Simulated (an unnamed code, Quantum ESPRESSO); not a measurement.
# Complex bands of RbCl, rock salt type, lattice constant set to 6.481 Å, part 3 of 4

Aim: how fast states decay in the gap of RbCl, rock salt type, lattice constant set to 6.481 Å.

Quantum ESPRESSO 7.5; plane-wave DFT, PBEsol, GBRV ultrasoft pseudopotentials; cross-check by the unnamed code with PAW datasets.

So far. Step 2 (Self-consistent run): The run needed 9 iterations to bring the estimated error under 1e-09 Ry.

The structure was built from a prototype and need not be the compound's stable phase.

## (3) Complex band structure (continued)

Level of this step: complex band structure by pwcond; plane-wave DFT, PBEsol, GBRV ultrasoft pseudopotentials (Quantum ESPRESSO).

K across = (1/4, 0) in the cell's reciprocal vectors; values within 0.0025 1/Å of each other count once, columns are sorted by size at each energy, a dash where no further value was kept. The Im kz of the slowest decaying states by energy, zero at the highest filled level of the SCF mesh:

| energy (eV) | decay 1 (Å⁻¹) | decay 2 (Å⁻¹) | decay 3 (Å⁻¹) |
| --- | --- | --- | --- |
| -2.07 | 0.444 | 0.959 | 0.994 |
| -1.84 | 0.417 | 0.928 | 0.965 |
| -1.61 | 0.386 | 0.894 | 0.932 |
| -1.38 | 0.346 | 0.854 | 0.895 |
| -1.15 | 0.293 | 0.807 | 0.852 |
| -0.92 | 0.211 | 0.746 | 0.798 |
| -0.69 | 0.661 | 0.726 | 1.49 |
| -0.46 | 0.501 | 0.61 | 1.46 |
| -0.23 | 0.175 | 0.335 | 0.387 |
| 0.00 | 0.117 | 0.28 | 0.491 |
| 0.46 | 0.276 | 0.368 | 0.657 |
| 0.69 | 0.309 | 0.396 | 0.686 |
| 0.92 | 0.333 | 0.417 | 0.703 |
| 1.15 | 0.351 | 0.434 | 0.713 |
| 1.38 | 0.364 | 0.448 | 0.72 |
| 1.61 | 0.374 | 0.459 | 0.723 |
| 1.84 | 0.382 | 0.469 | 0.724 |
| 2.07 | 0.387 | 0.476 | 0.723 |
| 2.30 | 0.39 | 0.482 | 0.719 |
| 2.53 | 0.391 | 0.487 | 0.714 |
| 2.76 | 0.391 | 0.49 | 0.708 |
| 2.99 | 0.389 | 0.493 | 0.7 |
| 3.22 | 0.386 | 0.494 | 0.691 |
| 3.45 | 0.38 | 0.495 | 0.68 |
| 3.68 | 0.373 | 0.494 | 0.669 |
| 3.91 | 0.364 | 0.493 | 0.656 |
| 4.14 | 0.353 | 0.491 | 0.642 |
| 4.37 | 0.34 | 0.489 | 0.627 |
| 4.83 | 0.303 | 0.481 | 0.592 |
| 5.06 | 0.277 | 0.476 | 0.573 |
| 5.29 | 0.245 | 0.47 | 0.552 |
| 5.52 | 0.2 | 0.463 | 0.53 |
| 5.75 | 0.129 | 0.456 | 0.506 |
| 5.98 | 0.446 | 0.479 | 0.536 |
| 6.21 | 0.432 | 0.45 | 0.486 |
| 6.44 | 0.375 | 0.418 | 0.441 |
| 6.67 | 0.25 | 0.382 | 0.425 |
| 6.90 | 0.34 | 0.413 | 0.428 |

## (4) Complex bands with pwcond.x, with nz1 = 3

A sensitivity test on the input.

cbs.w.in reads:

```
&inputcond
  outdir = './out'
  prefixl = 'scf'
  band_file = 'cbs.w'
  ikind = 0
  ewind = 4.0
  epsproj = 1e-05
  nz1 = 3
  energy0 = 6.9
  denergy = -0.23
/
4
  0.00000000 0.00000000 1.00000000
  0.50000000 0.00000000 1.00000000
  0.50000000 0.50000000 1.00000000
  0.25000000 0.00000000 1.00000000
40
```

Launch:

```
> OMP_NUM_THREADS=1 mpirun -n 2 pwcond.x -in cbs.w.in > cbs.w.out
```

Numbers of over 12 decimals in the logs are rounded to 6 here.

The log of the run:

```text
[banner, memory and clock lines left out]
Program PWCOND v.7.5 starts
[citation notice left out]

[...]
./out/scf.save/

[...]
negative rho (up, down):  1.650E-01 0.000E+00
     Reading collected, re-writing distributed wavefunctions

===== INPUT FILE containing the left lead =====

     GEOMETRY:

     lattice parameter (alat)  =       8.6602  a.u.
     the volume                =     918.5286 (a.u.)^3
     the cross section         =      74.9984 (a.u.)^2
     l of the unit cell        =       1.4142 (alat)
     number of atoms/cell      =            4
     number of atomic types    =            2

     crystal axes: (cart. coord. in units of alat)
               a(1) = (  1.0000  0.0000  0.0000 )
               a(2) = (  0.0000  1.0000  0.0000 )
               a(3) = (  0.0000  0.0000  1.4142 )

   Cartesian axes

     site n.     atom                  positions (alat units)
          1        Rb     tau(  1)=(  0.0000  0.0000  1.4142  )
          2        Cl     tau(  2)=(  0.5000  0.5000  1.4142  )
          3        Rb     tau(  3)=(  0.5000  0.5000  0.7071  )
          4        Cl     tau(  4)=(  0.0000  0.0000  0.7071  )

     nr1s                      =           36
     nr2s                      =           36
     nr3s                      =           50
     nr1sx                     =           36
     nr2sx                     =           36
     nr3sx                     =           50
     nr1                       =           40
     nr2                       =           40
     nr3                       =           60
     nr1x                      =           40
     nr2x                      =           40
     nr3x                      =           60

 _______________________________
  Radii of nonlocal spheres:

     type       ibeta     ang. mom.          radius (alat units)
       Rb         1         0                    0.2559
       Rb         2         0                    0.2559
       Rb         3         1                    0.2559
       Rb         4         1                    0.2559
       Rb         5         2                    0.2559
       Rb         6         2                    0.2559
       Cl         1         0                    0.1508
       Cl         2         0                    0.1508
       Cl         3         1                    0.1508
       Cl         4         1                    0.1508
       Cl         5         2                    0.1508
       Cl         6         2                    0.1508
----- General information -----

----- Complex band structure calculation -----

     nrx                       =           36
     nry                       =           36
     nz1                       =            3

     energy0               =         6.9E+00
     denergy               =        -2.3E-01
     nenergy               =         40
     ecut2d                =         4.0E+01
     ewind                 =         4.0E+00
     epsproj               =         1.0E-05

     number of k_|| points=    4
                       cryst. coord.
        k(    1) = (   0.0000000   0.0000000), wk =   0.2500000
        k(    2) = (   0.5000000   0.0000000), wk =   0.2500000
        k(    3) = (   0.5000000   0.5000000), wk =   0.2500000
        k(    4) = (   0.2500000   0.0000000), wk =   0.2500000
----- Information about left lead -----

     nocros                   =           36
     noins                    =           36
     norb                     =          108
     norbf                    =          108
     nrz                      =           50

      iorb      type   ibeta   ang. mom.   m       position (alat)
        1        1       1        0        1   taunew(   1)=(  0.0000  0.0000  0.0000)
        2        1       2        0        1   taunew(   2)=(  0.0000  0.0000  0.0000)
[...]
108        2       6        2        5   taunew( 108)=(  0.5000  0.5000  1.4142)
 ngper, shell number =          241          35
 ngper, n2d =          241         113
---  E-Ef =    6.9000000  k =    0.0000000   0.0000000
---  ie =          1  ik =          1
 Nchannels of the left tip =            2
 Right moving states:
   k1(2pi/a)   k2(2pi/a)   E-Ef (eV)
  -0.3778479  -0.0000000   6.9000000
  -0.4456229   0.0000000   6.9000000
 Left moving states:
   k1(2pi/a)   k2(2pi/a)   E-Ef (eV)
   0.3778478  -0.0000000   6.9000000
   0.4456229  -0.0000000   6.9000000

---  E-Ef =    6.6700000  k =    0.0000000   0.0000000
---  ie =          2  ik =          1
 Nchannels of the left tip =            2
 Right moving states:
   k1(2pi/a)   k2(2pi/a)   E-Ef (eV)
  -0.4324468  -0.0000000   6.6700000
   0.4694135   0.0000000   6.6700000
 Left moving states:
   k1(2pi/a)   k2(2pi/a)   E-Ef (eV)
   0.4324467  -0.0000000   6.6700000
  -0.4694135  -0.0000000   6.6700000
[... further energies and points left out ...]
---  E-Ef =   -1.8400000  k =    0.2500000   0.0000000
---  ie =         39  ik =          4
 Nchannels of the left tip =            0
 Right moving states:
   k1(2pi/a)   k2(2pi/a)   E-Ef (eV)
 Left moving states:
   k1(2pi/a)   k2(2pi/a)   E-Ef (eV)

---  E-Ef =   -2.0700000  k =    0.2500000   0.0000000
---  ie =         40  ik =          4
 Nchannels of the left tip =            0
 Right moving states:
   k1(2pi/a)   k2(2pi/a)   E-Ef (eV)
 Left moving states:
   k1(2pi/a)   k2(2pi/a)   E-Ef (eV)

[...]
```

The changed values were drawn from a wide range, not chosen for quality; the comparison shows what they did here together.

Beside the run it was changed from:

| quantity | this run | unchanged run | difference |
| --- | --- | --- | --- |
| peak of the smallest κ at the zone centre (Å⁻¹) | 0.349 | 0.348 | 0.0010 |
| peak of the smallest κ at (1/2, 1/2) (Å⁻¹) | 0.445 | 0.444 | 0.0010 |

The physical values in this table move by up to 0.29 %.

## (5) Cross-check with the unnamed code

A second code with its own PAW datasets, on the same atoms.

Level of this step: plane-wave DFT, PBEsol, unnamed-code PAW (unnamed code).

input.yaml reads:

```yaml
crystal:
  lattice:
    - [4.5827590489, 0.0, 0.0]
    - [0.0, 4.5827590489, 0.0]
    - [0.0, 0.0, 6.481]
  atoms:
    - { symbol: Rb, position: [0.0, 0.0, 0.0] }
    - { symbol: Cl, position: [0.5, 0.5, 0.0] }
    - { symbol: Rb, position: [0.5, 0.5, 0.5] }
    - { symbol: Cl, position: [0.0, 0.0, 0.5] }
kpoints:
  mp_grid: { grid: [6, 6, 4] }
hamiltonian:
  xc: pbesol
scf:
  occupations: { method: fixed }
  convergence: { dr2_threshold: 1.0e-09 }
output:
  transmission:
    leads: [[0, 0]]
    kpoints: [[0, 0], [0.5, 0], [0.5, 0.5], [0.25, 0]]
    e_range: [-2.07, 6.9]
    de: 0.23
```

Launch:

```
> dft run input.yaml --threads 2 --pin off --max-ram 4096MiB --backend cpu --events-out ev --progress --plain --runs-dir out
```

The log of the run:

```text
Engine: dft, x86_64-unknown-linux-gnu
Pseudopotentials: kind: paw
Pseudopotential: Rb, paw, valence charge 9, recommended cutoff 420 eV (normal), Rb.paw
Pseudopotential: Cl, paw, valence charge 7, recommended cutoff 420 eV (normal), Cl.paw
Functional definition: PBEsol
  exchange = pbesol_x
  correlation = pbesol_c
Crystal: 4 atoms, lattice volume = 136.112 Å³
Basis set: ecut = 420 eV, 2701 PW (Γ)
Bands: 20, of which v1, the nominal top of the filled ones, is band 16 counted from 1 (15 counted from 0)
Symmetry: 32 space group operations
Space group: Fm-3m (ITA 225), of the structure as read, at distance tolerance 5.1e-5 Å
k-points: 30 of 144
Non-local potential: Rb, projectors of the file, l = 0: 3, l = 1: 2, l = 2: 2
Non-local potential: Cl, projectors of the file, l = 0: 2, l = 1: 2, l = 2: 2
PAW form: soft (Blöchl's): semilocal exchange-correlation on the pseudo side does not see the compensation charge
PAW frozen core: Rb, regenerated for the run's functional, and the local potential with it (the file was generated under x = pbe(κ = 0.804, μ = 0.219515), c = pbe(β = 0.066725))
PAW frozen core: Cl, regenerated for the run's functional, and the local potential with it (the file was generated under x = pbe(κ = 0.804, μ = 0.219515), c = pbe(β = 0.066725))
PAW one-centre angular grid: Rb, 110 points (default); XC on 64 Gauss nodes
PAW one-centre angular grid: Cl, 110 points (default); XC on 64 Gauss nodes
Initial density: superposition of atomic densities (neutral atoms: chi_scale 0, normalization atom), corrected by the library's trained network
Initial wavefunctions: pseudopotential atomic-orbital guess
Functional: x = pbesol(κ = 0.804, μ = 0.123457), c = pbesol(β = 0.046)
SCF iter   1: F=—  HF=-8563.363745 eV  |F-HF|=—  |Δ(HF+E_count)|=         —  Δρ=3.06e-3  dr2=2.00e-2  ethr=1.77e-3  ⟨swp⟩=5.9  Hψ=2729  notcnv=0  defer=37
preconditioner: auto → Resta (q_TF=auto, 2.143 Å⁻¹)  ε∞=2.8  [insulator: Δε(μ)=4.907 eV  Ē_g=12.582 eV  n_scr=20 (ndim 8)  ℏωp=16.8 eV  f_vac=0.085  ε∞_Penn≈2.8]
SCF iter   2: F=—  HF=-8563.358427 eV  |F-HF|=—  |Δ(HF+E_count)|=   5.32e-3  Δρ=9.98e-4  dr2=1.61e-3  ethr=6.25e-5  ⟨swp⟩=2.0  Hψ=1085  notcnv=0  defer=58
SCF iter   3: F=—  HF=-8563.358270 eV  |F-HF|=—  |Δ(HF+E_count)|=   1.57e-4  Δρ=3.79e-4  dr2=1.70e-4  ethr=5.04e-6  ⟨swp⟩=2.1  Hψ=860  notcnv=0  defer=58
SCF iter   4: F=—  HF=-8563.358325 eV  |F-HF|=—  |Δ(HF+E_count)|=   5.46e-5  Δρ=4.21e-5  dr2=2.28e-6  ethr=5.31e-7  ⟨swp⟩=2.9  Hψ=1059  notcnv=0  defer=58
SCF iter   5: F=—  HF=-8563.358336 eV  |F-HF|=—  |Δ(HF+E_count)|=   1.11e-5  Δρ=7.46e-6  dr2=1.07e-7  ethr=7.11e-9  ⟨swp⟩=2.0  Hψ=1008  notcnv=0  defer=20
SCF iter   6: F=—  HF=-8563.358336 eV  |F-HF|=—  |Δ(HF+E_count)|=   3.48e-7  Δρ=1.87e-6  dr2=4.69e-9  ethr=3.35e-10  ⟨swp⟩=2.0  Hψ=1080  notcnv=0  defer=26
SCF iter   7: F=-8563.358336 eV  HF=-8563.358336 eV  |F-HF|=1.82e-9  |Δ(HF+E_count)|=   1.91e-8  Δρ=4.32e-7  dr2=2.14e-10  ethr=3.13e-12  ⟨swp⟩=6.4  Hψ=2707  notcnv=0
SCF 1 converged in 7 iterations: F = -8563.358336 eV  dr2 = 2.14e-10
  greatest PAW one-centre occupation: 0.973 electrons in one spin orbital (limit 2), on the Rb atom at site 2 (counted from 0), in its partial waves of l = 0
transmission: 12 of 48 steps passed
transmission: 24 of 48 steps passed
transmission: 36 of 48 steps passed
transmission: 48 of 48 steps passed
SCF converged after 7 iterations
Free energy (F): -8563.358336 eV
Harris-Foulkes:  -8563.358336 eV  (|F-HF|=1.82e-9)
Internal energy: -8563.358336 eV  (E = F + TS)
E sigma→0 (E₀):  -8563.358336 eV
Fermi energy:    1.236738 eV
--- Per-component energies (eV) ---
  E_band       = -202.594190
  E_kinetic    = 709.698461
  E_local      = -1582.862772  (includes V_loc(G=0)·N_el)
  E_nonlocal   = 407.276760
  E_hartree    = 425.911017
  E_xc         = -472.238501
  E_vxc        = -517.595309  (∫ρ·V_xc dr)
  E_paw        = -6422.198337  (= ΣΔE_a)
  E_vpaw       = -70.933574  (= ΣTr[D̂ρ^β])
  E_aug_tail   = 0.000185  (compensation charges beyond the density's cutoff)
  E_ewald      = -1629.349354
  E_core_change = 0.404206  (= ΣΔE_core)
  E_smearing   = -0.000000  (= −TS)
  E_closure    = -0.000000  (closes the sum)
  Σ components = -8563.358336   (vs F -8563.358336, Δ=0.00e0)
--- Band table (eV; the first three rows and the last of 30) ---
  k-point 0: bands = [... 12 lower, 1.1388, 1.2367, 1.2367, 1.2367, 6.2202, 7.2740, 9.1505, 9.1505]
  k-point 1: bands = [... 12 lower, 1.1431, 1.1431, 1.2113, 1.2113, 6.6888, 7.4580, 8.6799, 8.7133]
  k-point 2: bands = [... 12 lower, 1.1667, 1.1667, 1.1667, 1.1667, 7.6318, 7.6318, 7.9830, 7.9830]
  k-point 29: bands = [... 12 lower, 0.9958, 0.9958, 0.9958, 0.9958, 8.8400, 8.8400, 8.8400, 8.8400]
--- Transmission ---
  basis      : 185 plane waves across, 12 finite elements along
  points     : 4, as listed
  energies   : 40 from -2.070000 to 6.900000 eV about the Fermi level, 0.230000 eV apart; the leads are filled to 2.491728 eV, and channels, transmission and decay are at 2.530000 eV
  crystal 0  : Rb2Cl2, at the sites [0, 0], period 6.4810 Å: whole cells are its period
    offset         : up to 0.0000 Å between an atom of the period and one for which it stands
    channels       : 0.000000e0 a spin
    conductance    : none, the energies end too early or step too widely for 300 K: set another output.transmission.e_range or a lower de, or, where they end at an eighth of basis.ecutwfc, a higher one
    slowest decay  : 0.3469 /Å at (0.0000, 0.0000)
```

Wall time 29 s (2 threads); peak memory 0.59 GiB.

Numbers from this step:

```
free energy                                      : -8563.3583 eV
gap by band count                                : 4.983 eV
symmetry operations                              : 32
slowest decay at the grid energy nearest mid-gap : 0.3469 Å⁻¹
peak of the smallest κ at the zone centre        : 0.3479 Å⁻¹
peak of the smallest κ at (1/2, 1/2)             : 0.4437 Å⁻¹
peak of the smallest κ at (1/4, 0)               : 0.3911 Å⁻¹
valence top, on the run's zero                   : 1.237 eV
```

K across = (0, 0) in the cell's reciprocal vectors; values within 0.0025 1/Å of each other count once, columns are sorted by size at each energy, a dash where no further value was kept. Table of Im kz of the slowest decaying states by energy, zero at the highest filled level of the SCF mesh:

| energy (eV) | decay 1 (Å⁻¹) | decay 2 (Å⁻¹) | decay 3 (Å⁻¹) |
| --- | --- | --- | --- |
| -2.07 | 0.451 | 1.02 | - |
| -1.84 | 0.427 | 0.997 | 1.49 |
| -1.61 | 0.398 | 0.967 | 1.47 |
| -1.38 | 0.363 | 0.933 | 1.44 |
| -1.15 | 0.318 | 0.895 | 1.42 |
| -0.92 | 0.255 | 0.848 | 1.40 |
| -0.69 | 0.146 | 0.790 | 1.38 |
| -0.46 | 0.709 | 1.35 | 1.40 |
| -0.23 | 0.154 | 0.564 | 1.33 |
| 0.00 | 0.0016 | 0.00468 | 0.265 |
| 0.46 | 0.233 | 0.364 | 0.587 |
| 0.69 | 0.269 | 0.393 | 0.636 |
| 0.92 | 0.295 | 0.417 | 0.666 |
| 1.15 | 0.313 | 0.435 | 0.685 |
| 1.38 | 0.327 | 0.450 | 0.698 |
| 1.61 | 0.336 | 0.463 | 0.705 |
| 1.84 | 0.343 | 0.473 | 0.709 |
| 2.07 | 0.347 | 0.481 | 0.710 |
| 2.30 | 0.348 | 0.488 | 0.708 |
| 2.53 | 0.347 | 0.493 | 0.705 |
| 2.76 | 0.344 | 0.497 | 0.700 |
| 2.99 | 0.338 | 0.500 | 0.693 |
| 3.22 | 0.330 | 0.503 | 0.685 |
| 3.45 | 0.319 | 0.504 | 0.675 |
| 3.68 | 0.305 | 0.504 | 0.664 |
| 3.91 | 0.287 | 0.503 | 0.652 |
| 4.14 | 0.263 | 0.502 | 0.639 |
| 4.37 | 0.233 | 0.500 | 0.625 |
| 4.83 | 0.125 | 0.494 | 0.592 |
| 5.06 | 0.490 | 0.545 | 0.574 |
| 5.29 | 0.478 | 0.485 | 0.555 |
| 5.52 | 0.400 | 0.479 | 0.533 |
| 5.75 | 0.299 | 0.473 | 0.511 |
| 5.98 | 0.134 | 0.466 | 0.486 |
| 6.21 | 0.459 | 0.546 | 0.883 |
| 6.44 | 0.429 | 0.450 | 0.515 |
| 6.67 | 0.397 | 0.441 | 0.485 |
| 6.90 | 0.360 | 0.432 | 0.456 |

(Continued in part 4 of 4.)

[Logs are printed without paths, hosts, clocks, repeated set-up lines and the standing remarks that a program may print on its own settings, such as how far it seeks lower states.]

[Hosts, paths, dates, database ids (printed as entryN), source tags and the programs' standing remarks are cut or masked in the printed files.]

[Maps of the electrostatic potential energy from the unnamed code leave out the sawtooth potential of an applied field or a dipole correction, so their vacuum need not be flat; planar profiles and work functions include it.]
